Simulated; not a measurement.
**OCH3 on Zr(0001), fcc start, 2x2 cell: work function, bands and core levels**

What would XPS and UPS show for OCH3 on Zr(0001), fcc start, 2x2 cell?

Method: DFT, PBE, plane-wave PAW, default files, scalar-relativistic.

## Step 1: The starting structure

The cell holds 4 atoms: 4 Zr. Cell: a = 3.230 Å, b = 3.230 Å, c = 22.755 Å, α = 90.0°, β = 90.0°, γ = 60.0°. It derives from Zr. Vacuum lies along c.

## Step 2: The clean face

The clean face is the reference for what the added atoms change.

Input file input.yaml:

```yaml
crystal:
  lattice:
    - [3.23, 0.0, 0.0]
    - [1.615, 2.7972620542, 0.0]
    - [0.0, 0.0, 22.755]
  atoms:
    - { symbol: Zr, position: [0.0, 0.0, 0.670402109] }
    - { symbol: Zr, position: [0.666666667, 0.666666667, 0.556800703] }
    - { symbol: Zr, position: [0.0, 0.0, 0.443199297] }
    - { symbol: Zr, position: [0.666666667, 0.666666667, 0.329597891] }
kpoints:
  mp_grid: { grid: [18, 18, 1] }
scf:
  occupations: { method: fermi_dirac, width: 0.05 }
  n_extra_bands: 12
hamiltonian:
  xc: pbe
  pseudopotentials: { kind: paw }
output:
  forces: true
  write_potential: true
  volumetric_format: []
  dos:
    projected: true
    de: 0.05
    e_range: [-30, 12]
    method: { smearing: { sigma: 0.1, scheme: gaussian } }
efield:
  axis: 3
  dipole_correction: true
relax:
  f_tol: 0.03
  max_steps: 50
  constraints: [{ sites: [2, 3] }]
```

Launch:

```
dft run input.yaml --threads 8 --pin off --max-ram 20480MiB --backend cpu --events-out ev --progress --plain --runs-dir out
```

Numbers of over 12 decimals in the logs are rounded to 6 here.

What it wrote:

```text
scf.n_extra_bands = 12 over 24 filled bands (N_el = 48.0): the run solves 36 bands
Engine: dft, aarch64-unknown-linux-gnu
Pseudopotentials: kind: paw
Pseudopotential: Zr, paw, valence charge 12, recommended cutoff 420 eV (normal), Zr.paw
Functional definition: PBE
  parameter kappa = 0.804
  parameter beta = 0.066725
  exchange = pbe_x(kappa = kappa, mu = beta*pi^2/3)
  correlation = pbe_c(beta = beta)
Crystal: 4 atoms, lattice volume = 205.595 Å³
Basis set: ecut = 420 eV, 4109 PW (Γ), exchange–correlation on 48×48×320 points (8 copies of the dense FFT grid, shifted against one another)
Bands: 36, of which v1, the nominal top of the filled ones, is band 24 counted from 1 (23 counted from 0)
Symmetry: 6 space group operations
k-points: 37 of 324 (time reversal used)
Non-local potential: Zr, projectors of the file, l = 0: 3, l = 1: 2, l = 2: 2, l = 3: 2
PAW form: soft (Blöchl's): semilocal exchange-correlation on the pseudo side does not see the compensation charge
PAW one-centre angular grid: Zr, 590 points (default); XC on 64 Gauss nodes
Initial density: superposition of atomic densities (neutral atoms: chi_scale 0, normalization atom), corrected by the library's trained network
Initial wavefunctions: pseudopotential atomic-orbital guess
Functional: x = pbe(κ = 0.804, μ = 0.219515), c = pbe(β = 0.066725)
SCF iter   1: F=—  HF=-16733.460048 eV  |F-HF|=—  |Δ(HF+E_count)|=         —  Δρ=5.03e-3  dr2=5.61e-1  ethr=1.77e-3  p=0.000 e·Å  D=6.24e-14 V/Å  ΔV_dip=-0.00 eV  dr2_dipole=1.52e-5  V_vac-E_F(+/−)=4.14/4.14 eV  ⟨swp⟩=5.5  Hψ=5623  notcnv=0  defer=12
efield: sawtooth ramp at fractional position 0.9500 (placed from the atoms, in the widest stretch of the axis that holds none; the zero of the levels goes with the place), width 0.1000; the density the first Hamiltonian is built on has a dipole p = 0.000 e·Å; the dipole correction subtracts the counter field D = 6.24e-14 V/Å, which shifts the + side's vacuum level by -0.00 eV against the − side's; the planar-averaged density in the ramp window peaks in size at 7.5e-5 e/Å³
preconditioner: auto → LDOS  [metal: Δε(μ)=0.020 eV  Ē_g=3.546 eV  σ=0.050 eV  W_gap=0.10  n_scr=14 (ndim 8)  ℏωp=10.4 eV  f_vac=0.462  D(μ)=7.38/eV (n_scr^D=72)  β→1.0]
SCF iter   2: F=—  HF=-16733.448030 eV  |F-HF|=—  |Δ(HF+E_count)|=   1.20e-2  Δρ=1.31e-3  dr2=9.06e-3  ethr=1.17e-3  p=0.000 e·Å  D=1.84e-5 V/Å  ΔV_dip=-0.00 eV  dr2_dipole=1.40e-5  V_vac-E_F(+/−)=4.16/4.16 eV  ⟨swp⟩=1.4  Hψ=1648  notcnv=0  defer=34
SCF iter   3: F=—  HF=-16733.448413 eV  |F-HF|=—  |Δ(HF+E_count)|=   3.84e-4  Δρ=4.71e-4  dr2=3.19e-3  ethr=1.89e-5  p=0.000 e·Å  D=2.74e-6 V/Å  ΔV_dip=-0.00 eV  dr2_dipole=2.42e-7  V_vac-E_F(+/−)=4.17/4.17 eV  ⟨swp⟩=2.4  Hψ=1897  notcnv=0  defer=76
SCF iter   4: F=—  HF=-16733.448494 eV  |F-HF|=—  |Δ(HF+E_count)|=   8.05e-5  Δρ=1.88e-4  dr2=2.17e-4  ethr=6.64e-6  p=-0.000 e·Å  D=-2.79e-6 V/Å  ΔV_dip=0.00 eV  dr2_dipole=1.58e-8  V_vac-E_F(+/−)=4.17/4.17 eV  ⟨swp⟩=1.0  Hψ=1254  notcnv=0  defer=76
iter 5 did not close the SCF: its close was put off for the readings that it lacked (scf_convergence_deferred on its scf_iter line)
SCF iter   5: F=-16733.448502 eV  HF=-16733.448500 eV  |F-HF|=1.80e-6  |Δ(HF+E_count)|=   6.88e-6  Δρ=6.21e-5  dr2=1.18e-5  ethr=4.51e-7  p=-0.000 e·Å  D=-1.94e-6 V/Å  ΔV_dip=0.00 eV  dr2_dipole=9.76e-9  V_vac-E_F(+/−)=4.17/4.17 eV  ⟨swp⟩=2.1  Hψ=1652  notcnv=0  defer=76
SCF iter   6: F=-16733.448506 eV  HF=-16733.448506 eV  |F-HF|=3.81e-7  |Δ(HF+E_count)|=   5.38e-6  Δρ=2.08e-5  dr2=1.88e-6  ethr=2.45e-8  p=-0.000 e·Å  D=-9.51e-7 V/Å  ΔV_dip=0.00 eV  dr2_dipole=1.60e-9  V_vac-E_F(+/−)=4.17/4.17 eV  ⟨swp⟩=12.5  Hψ=10855  notcnv=0
WARN: efield: at this solve's end the planar-averaged density reaches 1.23e-5 e/Å³ inside the ramp window [0.9061, 0.0939] (bound 1e-5 e/Å³); the window's nearer edge stands 5.36 Å from this solve's nearest atom along the axis. Its work functions, free energy, forces, stress, dipole, levels and responses can be off, and this figure does not tell by how much. A short vacuum, a low `basis.ecutwfc` or `basis.ecutrho_ratio` and negative occupations (`scf.occupations.method`) can put density there. See the manual's quickstart, § The vacuum guard
SCF 1 converged in 6 iterations: F = -16733.448506 eV  dr2 = 1.88e-6
  greatest PAW one-centre occupation: 0.996 electrons in one spin orbital (limit 2), on the Zr atom at site 3 (counted from 0), in its partial waves of l = 0
relax step   1: F+E_penalty+E_count = -16733.44850620 eV  Δ(F+E_penalty+E_count) = +0.000e0 eV  max|allowed force component| = 6.210e-1 eV/Å  Δτ_max = 0.0000 Å  (6 SCF iters, dr2 threshold 2.25e-5 eV, accepted)
Initial density: handed on by an earlier stage of this run
Initial wavefunctions: those handed on with the density
SCF iter   1: F=—  HF=-16733.588637 eV  |F-HF|=—  |Δ(HF+E_count)|=         —  Δρ=8.11e-3  dr2=1.67e0  ethr=3.10e-3  p=-0.000 e·Å  D=-1.32e-6 V/Å  ΔV_dip=0.00 eV  dr2_dipole=1.89e-1  V_vac-E_F(+/−)=4.16/4.16 eV  ⟨swp⟩=3.8  Hψ=3386  notcnv=0  defer=66
efield: sawtooth ramp at fractional position 0.9500 (handed on by an earlier solve), width 0.1000; the density the first Hamiltonian is built on has a dipole p = -0.000 e·Å; the dipole correction subtracts the counter field D = -1.32e-6 V/Å, which shifts the + side's vacuum level by +0.00 eV against the − side's; the planar-averaged density in the ramp window peaks in size at 1.3e-5 e/Å³
preconditioner: auto → LDOS  [metal: Δε(μ)=0.012 eV  Ē_g=3.621 eV  σ=0.050 eV  W_gap=0.06  n_scr=14 (ndim 8)  ℏωp=10.4 eV  f_vac=0.468  D(μ)=6.92/eV (n_scr^D=58)  β→1.0]
SCF iter   2: F=—  HF=-16733.496097 eV  |F-HF|=—  |Δ(HF+E_count)|=   9.25e-2  Δρ=4.90e-3  dr2=2.39e-1  ethr=3.10e-3  p=0.011 e·Å  D=1.01e-2 V/Å  ΔV_dip=-0.23 eV  dr2_dipole=4.12e-2  V_vac-E_F(+/−)=3.95/4.18 eV  ⟨swp⟩=2.1  Hψ=2208  notcnv=0  defer=74
SCF iter   3: F=—  HF=-16733.477907 eV  |F-HF|=—  |Δ(HF+E_count)|=   1.82e-2  Δρ=1.97e-3  dr2=5.40e-2  ethr=4.98e-4  p=0.005 e·Å  D=4.81e-3 V/Å  ΔV_dip=-0.11 eV  dr2_dipole=9.21e-3  V_vac-E_F(+/−)=4.08/4.19 eV  ⟨swp⟩=2.6  Hψ=2081  notcnv=0  defer=74
SCF iter   4: F=—  HF=-16733.472884 eV  |F-HF|=—  |Δ(HF+E_count)|=   5.02e-3  Δρ=4.36e-4  dr2=5.42e-3  ethr=1.13e-4  p=0.005 e·Å  D=4.41e-3 V/Å  ΔV_dip=-0.10 eV  dr2_dipole=2.12e-3  V_vac-E_F(+/−)=4.09/4.19 eV  ⟨swp⟩=2.3  Hψ=1855  notcnv=0  defer=74
[...]
SCF iter   3: F=—  HF=-16733.493828 eV  |F-HF|=—  |Δ(HF+E_count)|=   3.51e-3  Δρ=7.23e-4  dr2=4.08e-3  ethr=1.16e-4  p=0.001 e·Å  D=1.27e-3 V/Å  ΔV_dip=-0.03 eV  dr2_dipole=1.04e-4  V_vac-E_F(+/−)=4.16/4.19 eV  ⟨swp⟩=2.0  Hψ=1980  notcnv=0  defer=73
SCF iter   4: F=—  HF=-16733.493109 eV  |F-HF|=—  |Δ(HF+E_count)|=   7.20e-4  Δρ=2.02e-4  dr2=1.56e-4  ethr=8.51e-6  p=0.001 e·Å  D=8.64e-4 V/Å  ΔV_dip=-0.02 eV  dr2_dipole=3.19e-5  V_vac-E_F(+/−)=4.17/4.19 eV  ⟨swp⟩=2.1  Hψ=1970  notcnv=0  defer=75
SCF iter   5: F=-16733.493143 eV  HF=-16733.493151 eV  |F-HF|=8.34e-6  |Δ(HF+E_count)|=   4.28e-5  Δρ=6.62e-5  dr2=1.64e-5  ethr=3.68e-8  p=0.001 e·Å  D=6.28e-4 V/Å  ΔV_dip=-0.01 eV  dr2_dipole=1.21e-6  V_vac-E_F(+/−)=4.17/4.18 eV  ⟨swp⟩=14.5  Hψ=11624  notcnv=0
WARN: efield: at this solve's end the planar-averaged density reaches 1.04e-5 e/Å³ inside the ramp window [0.9048, 0.0927] (bound 1e-5 e/Å³); the window's nearer edge stands 5.39 Å from this solve's nearest atom along the axis. Its work functions, free energy, forces, stress, dipole, levels and responses can be off, and this figure does not tell by how much. A short vacuum, a low `basis.ecutwfc` or `basis.ecutrho_ratio` and negative occupations (`scf.occupations.method`) can put density there. See the manual's quickstart, § The vacuum guard
SCF 3 converged in 5 iterations: F = -16733.493143 eV  dr2 = 1.64e-5
relax step   3: F+E_penalty+E_count = -16733.49314299 eV  Δ(F+E_penalty+E_count) = -2.055e-2 eV  max|allowed force component| = 6.888e-2 eV/Å  Δτ_max = 0.0614 Å  (5 SCF iters, dr2 threshold 1.77e-5 eV, accepted)
SCF iter   1: F=—  HF=-16733.494416 eV  |F-HF|=—  |Δ(HF+E_count)|=         —  Δρ=6.57e-4  dr2=1.44e-2  ethr=2.00e-4  p=0.001 e·Å  D=6.28e-4 V/Å  ΔV_dip=-0.01 eV  dr2_dipole=3.05e-3  V_vac-E_F(+/−)=4.17/4.18 eV  ⟨swp⟩=2.2  Hψ=2245  notcnv=0  defer=72
efield: sawtooth ramp at fractional position 0.9488 (handed on by an earlier solve), width 0.1000; the density the first Hamiltonian is built on has a dipole p = 0.001 e·Å; the dipole correction subtracts the counter field D = 6.28e-4 V/Å, which shifts the + side's vacuum level by -0.01 eV against the − side's; the planar-averaged density in the ramp window peaks in size at 1.0e-5 e/Å³
preconditioner: auto → LDOS  [metal: Δε(μ)=0.013 eV  Ē_g=3.573 eV  σ=0.050 eV  W_gap=0.07  n_scr=14 (ndim 8)  ℏωp=10.4 eV  f_vac=0.465  D(μ)=7.40/eV (n_scr^D=72)  β→1.0]
SCF iter   2: F=—  HF=-16733.493859 eV  |F-HF|=—  |Δ(HF+E_count)|=   5.57e-4  Δρ=3.31e-4  dr2=9.55e-4  ethr=3.00e-5  p=0.001 e·Å  D=1.10e-3 V/Å  ΔV_dip=-0.02 eV  dr2_dipole=1.00e-6  V_vac-E_F(+/−)=4.16/4.18 eV  ⟨swp⟩=1.0  Hψ=1628  notcnv=0  defer=72
SCF iter   3: F=—  HF=-16733.493817 eV  |F-HF|=—  |Δ(HF+E_count)|=   4.19e-5  Δρ=1.34e-4  dr2=1.77e-4  ethr=1.99e-6  p=0.001 e·Å  D=8.84e-4 V/Å  ΔV_dip=-0.02 eV  dr2_dipole=2.48e-6  V_vac-E_F(+/−)=4.16/4.18 eV  ⟨swp⟩=2.1  Hψ=1839  notcnv=0  defer=72
SCF iter   4: F=—  HF=-16733.493796 eV  |F-HF|=—  |Δ(HF+E_count)|=   2.17e-5  Δρ=2.85e-5  dr2=8.64e-6  ethr=3.69e-7  p=0.001 e·Å  D=9.43e-4 V/Å  ΔV_dip=-0.02 eV  dr2_dipole=9.20e-7  V_vac-E_F(+/−)=4.16/4.18 eV  ⟨swp⟩=2.2  Hψ=1732  notcnv=0  defer=72
SCF iter   5: F=—  HF=-16733.493673 eV  |F-HF|=—  |Δ(HF+E_count)|=   1.23e-4  Δρ=8.76e-6  dr2=3.06e-7  ethr=1.80e-8  p=0.001 e·Å  D=9.68e-4 V/Å  ΔV_dip=-0.02 eV  dr2_dipole=3.69e-10  V_vac-E_F(+/−)=4.16/4.18 eV  ⟨swp⟩=1.7  Hψ=1507  notcnv=0  defer=72
SCF iter   6: F=-16733.493673 eV  HF=-16733.493673 eV  |F-HF|=4.30e-9  |Δ(HF+E_count)|=   9.12e-8  Δρ=2.43e-6  dr2=2.10e-8  ethr=2.08e-10  p=0.001 e·Å  D=9.75e-4 V/Å  ΔV_dip=-0.02 eV  dr2_dipole=1.43e-9  V_vac-E_F(+/−)=4.16/4.18 eV  ⟨swp⟩=12.7  Hψ=9096  notcnv=0
WARN: efield: at this solve's end the planar-averaged density reaches 1.02e-5 e/Å³ inside the ramp window [0.9048, 0.0927] (bound 1e-5 e/Å³); the window's nearer edge stands 5.39 Å from this solve's nearest atom along the axis. Its work functions, free energy, forces, stress, dipole, levels and responses can be off, and this figure does not tell by how much. A short vacuum, a low `basis.ecutwfc` or `basis.ecutrho_ratio` and negative occupations (`scf.occupations.method`) can put density there. See the manual's quickstart, § The vacuum guard
SCF 4 converged in 6 iterations: F = -16733.493673 eV  dr2 = 2.10e-8
relax step   4: F+E_penalty+E_count = -16733.49367284 eV  Δ(F+E_penalty+E_count) = -5.298e-4 eV  max|allowed force component| = 2.473e-2 eV/Å  Δτ_max = 0.0110 Å  (6 SCF iters, accepted)
NSCF: frozen V_eff on 37 k-points
the band table was solved once a step of the walk had ended and its energy, with any forces and stress, was formed, with the checks that follow a solve (6172 applications of the Hamiltonian). They found nothing against the state; the energy, forces and stress were not computed again (output.eigenvalues in the input reference)
WARN: The output density's exchange-correlation potential varies sharply where the density is thin. Do not read a vacuum level from v_tot or v_xc, or from such a field of the output density. On a cell that repeats whose density bears no net charge and no dipole along the vacuum's axis use v_es (v_loc + v_h of the components); under efield.dipole_correction with no amplitude use v_es + v_field, which holds any externa [...]
SCF converged after 6 iterations
Free energy (F): -16733.493673 eV
Harris-Foulkes:  -16733.493673 eV  (|F-HF|=4.30e-9)
Internal energy: -16733.434026 eV  (E = F + TS)
E sigma→0 (E₀):  -16733.463850 eV
Entropy (-TS):   -0.059646 eV (-14.912 meV/atom)
Fermi energy:    4.185520 eV
Dipole field:    D = 0.001025 V/Å  (p = 0.001164 e·Å, saw-weighted, corrected)
Work function:   Φ+ = 4.1589 eV   Φ− = 4.1823 eV
Levels:          The Fermi level and band energies are counted from a zero that moves with the ramp; work functions are not
Vacuum region:   at the solve's end the planar-averaged density reaches 1.02e-5 e/Å³ inside the ramp window [0.9048, 0.0927] (bound 1e-5 e/Å³)
--- Per-component energies (eV) ---
  E_band       = -857.750134
  E_kinetic    = 1325.804277
  E_local      = -29614.384330  (includes V_loc(G=0)·N_el)
  E_nonlocal   = 323.541957
  E_hartree    = 14094.149076
  E_xc         = -642.804206
  E_vxc        = -758.561517  (∫ρ·V_xc dr)
  E_paw        = -11816.647275  (= ΣΔE_a)
  E_vpaw       = -322.451349  (= ΣTr[D̂ρ^β])
  E_aug_tail   = 0.000098  (compensation charges beyond the density's cutoff)
  E_efield     = 0.000001  (sawtooth field / dipole correction)
  E_vefield    = -0.001702  (∫n·V_field dr)
  E_ewald      = 9596.906375
  E_smearing   = -0.059646  (= −TS)
  E_closure    = -0.000000  (closes the sum)
  Σ components = -16733.493673   (vs F -16733.493673, Δ=0.00e0)
--- Forces (eV/Å), atoms counted from 1 ---
  atom   1  Zr     0.00000000     0.00000000     0.00304988
  atom   2  Zr     0.00000000    -0.00000000    -0.02473168
  atom   3  Zr     0.00000000     0.00000000    -0.50665383
  atom   4  Zr    -0.00000000     0.00000000     0.52829805
  max |Σ_I F_I| component: 3.76e-5 eV/Å
--- Band table (eV; the first three rows and the last of 37) ---
  k-point 0: bands = [... 20 lower, 3.9329, 4.2358, 4.7262, 4.8150, 4.9547, 4.9547, 5.0520, 5.0520, ... 8 higher]
  k-point 1: bands = [... 20 lower, 3.8917, 4.2370, 4.6202, 4.6880, 4.9041, 5.0092, 5.0217, 5.1219, ... 8 higher]
  k-point 2: bands = [... 20 lower, 3.7568, 4.1526, 4.3788, 4.4838, 4.6935, 4.8426, 5.1105, 5.2078, ... 8 higher]
  k-point 36: bands = [... 20 lower, 3.1487, 3.3630, 3.4368, 4.2308, 4.2468, 4.2951, 4.3473, 4.4526, ... 8 higher]
--- Relaxed structure (4 steps of the walk, 4 accepted, 0 SCFs on fresh bases) ---
  F+E_penalty+E_count = -16733.49367284 eV   max|allowed force component| = 2.473e-2 eV/Å
  atoms:
    - { symbol: Zr, position: [7.259806923507477e-19, 0, 0.667618] }
    - { symbol: Zr, position: [0.666667, 0.666667, 0.560772] }
    - { symbol: Zr, position: [0.0, 0.0, 0.443199] }
    - { symbol: Zr, position: [0.666667, 0.666667, 0.329598] }
```

Run time: 8.7 s. Hardware: 8 threads of Arm Neoverse V2, shared host; peak memory 0.82 GiB.

Step by step:

```csv
step,energy less that of the first step (eV),largest force component (eV/Å)
1,0.0000,0.6210
2,-0.0241,0.5316
3,-0.0446,0.0689
4,-0.0452,0.0247
```

The run keeps the 6 symmetry operations that it works with, so distortions that break them were not tested.

The atoms that moved most (Å):

| atom | dx | dy | dz | length |
| --- | --- | --- | --- | --- |
| Zr2 | 0.000 | 0.000 | 0.090 | 0.090 |
| Zr1 | 0.000 | 0.000 | -0.063 | 0.063 |

This step gave:

```yaml
free_energy: -16733.4937 eV
energy_at_zero_smearing: -16733.4638 eV
smearing_term_ts: 0.05965 eV
fermi_energy: 4.186 eV
symmetry_operations: 6
zero_of_energy: Fermi level
share_of_occupied_states_in_no_projected_shell: 0.0069 of the occupied states in the window
dos_at_the_fermi_level: 7.377 states/eV/cell
work_function_upper_face: 4.159 eV
work_function_lower_face: 4.181 eV
```

Simulated valence spectra by photon energy, shown to 13 eV, since a deeper line would dwarf them at some energies; the 100 % can be that line's tail at the edge; this run's widths, added to any smearing of the DOS itself: Gaussian 0.35 eV, Lorentzian 0.2 eV. Intensity against binding energy, zero at the Fermi level; values in % of the maximum within 13 eV:

| binding energy (eV) | 21.2 eV | 40.8 eV | 1486.7 eV | 5414.7 eV |
| --- | --- | --- | --- | --- |
| -1.0 | 2.22 | 2.27 | 2.32 | 2.59 |
| -0.5 | 5.97 | 6.09 | 6.08 | 6.44 |
| 0.0 | 49.8 | 50.9 | 50.1 | 51.3 |
| 0.5 | 77.9 | 78.7 | 78.3 | 80.4 |
| 1.0 | 97.0 | 97.5 | 96.3 | 94.4 |
| 1.5 | 72.2 | 73.0 | 71.7 | 71.4 |
| 2.0 | 73.6 | 73.5 | 76.2 | 88.1 |
| 2.5 | 53.4 | 54.2 | 58.4 | 81.6 |
| 3.0 | 18.7 | 19.4 | 24.5 | 49.5 |
| 3.5 | 5.51 | 6.09 | 10.1 | 29.2 |
| 4.0 | 2.35 | 2.80 | 5.98 | 21.1 |
| 4.5 | 1.23 | 1.53 | 3.66 | 13.7 |
| 5.0 | 0.737 | 0.932 | 2.31 | 8.72 |
| 5.5 | 0.507 | 0.582 | 0.943 | 2.53 |
| 6.0 | 0.386 | 0.438 | 0.606 | 1.26 |
| 6.5 | 0.307 | 0.356 | 0.494 | 0.996 |
| 7.0 | 0.251 | 0.300 | 0.428 | 0.869 |
| 7.5 | 0.209 | 0.259 | 0.383 | 0.797 |
| 8.0 | 0.177 | 0.229 | 0.353 | 0.756 |
| 8.5 | 0.152 | 0.206 | 0.333 | 0.734 |
| 9.0 | 0.132 | 0.189 | 0.319 | 0.726 |
| 9.5 | 0.116 | 0.175 | 0.311 | 0.728 |
| 10.0 | 0.103 | 0.165 | 0.307 | 0.739 |
| 10.5 | 0.0916 | 0.157 | 0.306 | 0.757 |
| 11.0 | 0.0821 | 0.152 | 0.309 | 0.782 |
| 11.5 | - | 0.148 | 0.315 | 0.813 |
| 12.0 | - | 0.146 | 0.323 | 0.850 |
| 12.5 | - | 0.146 | 0.334 | 0.895 |

The planar mean, electrostatic potential oscillates, so the rows of the table below give means over windows of 1 Å about each position, cut where the curve ends. Its maxima inside the range that stand out by 2 % of the span (Å: eV): 8.8: -0.0689, 11.4: 0.223, 13.9: -1.02. Its minima: 7.5: -18.1, 10.1: -17.9, 12.8: -17.8, 15.2: -18.1.

From the Fermi level. Planar mean, electrostatic potential against z; means over each step:

```
z (Å)  planar mean, electrostatic potential (eV)
    0                                       4.17
    1                                       4.18
    2                                       4.18
    3                                       4.18
    4                                       4.15
    5                                       3.85
    6                                       1.57
    7                                      -10.9
    8                                      -10.5
    9                                      -2.32
   10                                      -15.2
   11                                      -3.98
   12                                      -6.20
   13                                      -14.0
   14                                      -2.70
   15                                      -14.7
   16                                      -5.74
   17                                       2.77
   18                                       3.99
   19                                       4.14
   20                                       4.16
   21                                       4.16
   22                                       4.16
```

The spectra weight each projected shell by its atomic cross section (Dirac–Hartree–Slater) and angular factor, for unpolarised light with the analyser at 45° from the beam. Broadening, on top of any smearing of the DOS itself: a Gaussian of 0.35 eV and a Lorentzian of 0.2 eV plus 0 times the binding energy (full widths), Fermi edge at 20 K. Each atom is damped by exp[−depth/(λ cos θ)], θ = 30° from the normal, λ from the universal curve. Curves are cut 10 eV under the photon energy, above any shell that the free atom's threshold puts out of reach, or at the lower edge of the window: 11.2 eV at 21.2 eV, 29.1 eV at 40.8 eV, 29.1 eV at 1486.7 eV and 29.1 eV at 5414.7 eV. Dipole terms alone, which is rough above 3 keV; no background, satellites or final-state effects.

How the area divides among the shells (%):

| shell | 21.2 eV | 40.8 eV | 1486.7 eV | 5414.7 eV |
| --- | --- | --- | --- | --- |
| Zr 5s | 0.1 | 0.4 | 1.1 | 2.1 |
| Zr 4p | 0.0 | 68.6 | 87.1 | 94.2 |
| Zr 4d | 99.8 | 31.0 | 11.7 | 3.5 |

Cross sections used, in Mb an electron:

```csv
shell,21.2 eV,40.8 eV,1486.7 eV,5414.7 eV
Zr 5s,0.033,0.038,2.2e-4,1.8e-5
Zr 4p,-,1.0,0.0024,1.1e-4
Zr 4d,5.5,0.79,5.6e-4,6.9e-6
```

At the Fermi level the DOS is 7.38 states/eV a cell, and on the broadened curves Zr 4d holds 86 % of the total there.

(Continued in part 2 of 5.)

[Logs are printed without paths, hosts, clocks, repeated set-up lines and the standing remarks that a program may print on its own settings, such as how far it seeks lower states.]

[Hosts, paths, dates, database ids (printed as entryN), source tags and the programs' standing remarks are cut or masked in the printed files.]

[Maps of the electrostatic potential energy from the program leave out the sawtooth potential of an applied field or a dipole correction, so their vacuum need not be flat; work functions include it.]
